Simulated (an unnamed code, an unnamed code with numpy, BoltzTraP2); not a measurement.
# Sr2TeSe (invented, started as CuAu-ordered zincblende): deformation potentials from strained cells, part 2 of 2

Aim: how do the band edges of Sr2TeSe (invented, started as CuAu-ordered zincblende) move and split under small strains? The cell was relaxed beforehand at this level; its volume lies 13.7 % under that of the starting entry.

unnamed code; DFT PBEsol, scalar-relativistic, plane waves, PAW.

So far. Step 5 (Strained cell: uniform, -0.5 %): The pressure is 0.41 GPa.

## 8. Strained cell: along z, +0.5 %

A stretch along z gives the potentials and stresses for that axis.

The cell differs from the one that the last finished run ended in (a 5.031 → 5.056 Å, c 7.003 → 7.038 Å).

The input, input.yaml:

```yaml
crystal:
  lattice:
    - [5.0562819386, 0.0, 0.0]
    - [0.0, 5.0562819386, 0.0]
    - [0.0, 0.0, 7.038045277]
  atoms:
    - { symbol: Se, position: [0.0, 0.0, 0.0] }
    - { symbol: Te, position: [0.5, 0.5, 0.5] }
    - { symbol: Sr, position: [0.0, 0.5, 0.2278011596] }
    - { symbol: Sr, position: [0.5, 0.0, 0.7721988404] }
kpoints:
  mp_grid: { grid: [4, 4, 4] }
hamiltonian:
  xc: pbesol
scf:
  occupations: { method: gaussian, width: 0.01 }
  n_extra_bands: 7
output:
  forces: true
  stress: true
  eigenvalues: true
  eigenstates:
    kpoints: [[0.0, 0.0, 0.0], [0.5, 0.5, 0.0], [0.0, 0.5, 0.0], [0.5, 0.0, 0.0]]
  write_potential: true
  volumetric_format: npy
relax:
  adjacent_minimum: "off"
  f_tol: 0.002
  max_steps: 30
```

Command:

```console
dft run input.yaml --threads 2 --pin off --max-ram 5120MiB --backend cpu --events-out ev --progress --plain --runs-dir out
```

Numbers of over 12 decimals in the logs are rounded to 6 here.

The log of the run:

```text
[...]
Crystal: 4 atoms, lattice volume = 179.935 Å³
Basis set: ecut = 420 eV, 3523 PW (Γ), exchange–correlation on 72×72×96 points (8 copies of the dense FFT grid, shifted against one another)
Bands: 33, of which v1, the nominal top of the filled ones, is band 26 counted from 1 (25 counted from 0)
Symmetry: 8 space group operations
[...]
k-point 17: bands = [... 22 lower, 2.6613, 2.6613, 3.0571, 3.1454, 6.3716, 6.6773, 7.7060, 7.7060, ... 3 higher]
--- Relaxed structure (3 steps of the walk, 3 accepted, 0 SCFs on fresh bases) ---
  F+E_penalty+E_count = -19316.40605136 eV   max|allowed force component| = 3.834e-5 eV/Å
  atoms:
    - { symbol: Se, position: [0, 0.0, 0] }
    - { symbol: Te, position: [0.5, 0.5, 0.500000] }
    - { symbol: Sr, position: [0, 0.5, 0.228043] }
    - { symbol: Sr, position: [0.5, 0.0, 0.771957] }
[key lines of the parts left out:]
SCF converged after 5 iterations
Free energy (F): -19316.406051 eV
Fermi energy:    4.491940 eV
P = ⅓ Tr σ = -0.1245 GPa (-1.245 kbar)
```

Elapsed: 14 s, on 2 threads of Arm Neoverse V2, shared host; peak memory 0.44 GiB; 27 s of CPU time.

From the run's Fermi level; bands 1 to 26 are filled. Levels at the listed points:

```tsv
k1	k2	k3	band 24 (eV)	band 25 (eV)	band 26 (eV)	band 27 (eV)	band 28 (eV)	band 29 (eV)
0	0	0	-1.589	-1.195	-1.195	1.155	1.982	3.159
0.5	0.5	0	-1.351	-1.351	-1.316	1.697	1.981	3.182
0	0.5	0	-1.758	-1.686	-1.155	2.547	3.174	3.182
0.5	0	0	-1.758	-1.686	-1.155	2.547	3.174	3.182
```

## 9. Strained cell: along z, -0.5 %

The same strain reversed: the difference of the two runs gives the linear term.

The cell differs from the one that the last finished run ended in (c 7.038 → 6.968 Å).

Edit input.yaml of step 8 so:

```diff
@@ -4,3 +4,3 @@
     - [0.0, 5.0562819386, 0.0]
-    - [0.0, 0.0, 7.038045277]
+    - [0.0, 0.0, 6.9680149758]
   atoms:
```

The log of the run:

```text
[...]
Crystal: 4 atoms, lattice volume = 178.144 Å³
Basis set: ecut = 420 eV, 3499 PW (Γ), exchange–correlation on 72×72×96 points (8 copies of the dense FFT grid, shifted against one another)
Bands: 33, of which v1, the nominal top of the filled ones, is band 26 counted from 1 (25 counted from 0)
Symmetry: 8 space group operations
[...]
k-point 17: bands = [... 22 lower, 2.7272, 2.7272, 3.1397, 3.2232, 6.4525, 6.7626, 7.7804, 7.7804, ... 3 higher]
--- Relaxed structure (3 steps of the walk, 3 accepted, 0 SCFs on fresh bases) ---
  F+E_penalty+E_count = -19316.40610453 eV   max|allowed force component| = 2.048e-5 eV/Å
  atoms:
    - { symbol: Se, position: [0, 0.0, 0] }
    - { symbol: Te, position: [0.5, 0.5, 0.5] }
    - { symbol: Sr, position: [0, 0.5, 0.227603] }
    - { symbol: Sr, position: [0.5, 0.0, 0.772397] }
[key lines of the parts left out:]
SCF converged after 5 iterations
Free energy (F): -19316.406105 eV
Fermi energy:    4.568577 eV
P = ⅓ Tr σ = 0.1276 GPa (1.276 kbar)
```

Wall time 14 s (2 threads); peak memory 0.44 GiB.

From the run's Fermi level; bands 1 to 26 are filled. Levels at the listed points:

```tsv
k1	k2	k3	band 24 (eV)	band 25 (eV)	band 26 (eV)	band 27 (eV)	band 28 (eV)	band 29 (eV)
0	0	0	-1.592	-1.209	-1.209	1.171	1.988	3.17
0.5	0.5	0	-1.349	-1.349	-1.31	1.687	1.973	3.193
0	0.5	0	-1.772	-1.689	-1.171	2.538	3.164	3.178
0.5	0	0	-1.772	-1.689	-1.171	2.538	3.164	3.178
```

## 10. Deformation potentials

Levels of different cells share no zero. Differences between bands need none; single edges are taken against the potential at the nuclei and a deep semicore band.

This step: DFT PBEsol, scalar-relativistic, plane waves, PAW (unnamed code with numpy post-processing).

This step gave:

```
modulus for uniform scaling (Voigt)     : 26.2 GPa
conduction volume potential             : -1.511 eV, from the deepest semicore band
valence volume potential                : 0.059 eV, from the deepest semicore band
longitudinal constants                  : 32.4, 32.4, 24.7 GPa, along x, y and z of the run's Cartesian frame, ions relaxed
effective acoustic potentials           : 1.48, 1.79 eV, electrons and holes, as the scattering model takes them: the volume part, with a shear part where a uniaxial potential or b and d were obtained; below cubic symmetry the r.m.s. over the strain directions that were run, each counted once
bulk modulus                            : 24.2 GPa
volume deformation potential of the gap : -1.57 eV, dE_gap/dlnV
pressure coefficient of the gap         : 210.2 meV/GPa
```

Central differences at +-0.005; hydro per unit volume strain; mean over a degenerate set; potential at the nuclei: smooth potential under a Gaussian of 0.2 Å, mean over atoms; neither reference gives absolute potentials. Deformation, by row:

```tsv
strain	band	point	kx (Å⁻¹)	ky (Å⁻¹)	kz (Å⁻¹)	dE/d(strain), from the electrostatic potential at the nuclei (eV)	the same from the deepest semicore band (eV)	lowest branch less the mean (eV)	highest branch less the mean (eV)
hydro	conduction	Γ	0	0	0	0.336	-1.511	-	-
hydro	conduction	M	-0.621	-0.621	0	2.124	0.278	-	-
hydro	valence	X	0	-0.621	0	1.905	0.059	-	-
xx	conduction	Γ	0	0	0	0.547	-1.506	-	-
xx	conduction	M	-0.621	-0.621	0	1.872	-0.181	-	-
xx	valence	X	0	-0.621	0	-0.322	-2.375	-	-
xx	valence	X	-0.621	0	0	2.654	0.601	-	-
zz	conduction	Γ	0	0	0	0.012	-1.444	-	-
zz	conduction	M	-0.621	-0.621	0	2.712	1.255	-	-
zz	valence	X	0	-0.621	0	3.301	1.845	-	-
```

One per cent more volume, by uniform scaling, moves the gap of 2.33 eV by -16 meV.

## 11. Outcome

```yaml
modulus_for_uniform_scaling_voigt: 26.2 GPa
conduction_volume_potential: -1.511 eV, from the deepest semicore band
valence_volume_potential: 0.059 eV, from the deepest semicore band
longitudinal_constants: 32.4, 32.4, 24.7 GPa, along x, y and z of the run's Cartesian frame, ions relaxed
effective_acoustic_potentials: 1.48, 1.79 eV, electrons and holes, as the scattering model takes them: the volume part, with a shear part where a uniaxial potential or b and d were obtained; below cubic symmetry the r.m.s. over the strain directions that were run, each counted once
bulk_modulus: 24.2 GPa
volume_deformation_potential_of_the_gap: -1.57 eV, dE_gap/dlnV
pressure_coefficient_of_the_gap: 210.2 meV/GPa
```

What this shows: The gap changes by -1.57 eV per unit of uniform volume strain, and by 210 meV per GPa of hydrostatic pressure. Uniform shrinking of the cell opens the gap. Pressure strains the axes unevenly, so the pressure coefficient follows from the strain along each axis and is not the volume potential over the bulk modulus. Differences between bands need no reference. Shifts of a single edge depend on the reference, and neither one used here is absolute. Spin–orbit coupling is left out, which can shift and split bands of the heavier elements. The structure was built on a prototype and is not known to exist; its stability against other structures was not tested. Below cubic symmetry pressure strains the axes unequally, so the pressure coefficient is built from the potentials along the axes and differs from −a/B.

[Launcher and loader lines and one remark on files are left out of these logs.]

[Logs are printed without paths, hosts, clocks, repeated set-up lines and the standing remarks that a program may print on its own settings, such as how far it seeks lower states.]

[Hosts, paths, dates, database ids (printed as entryN), source tags and the programs' standing remarks are cut or masked in the printed files.]
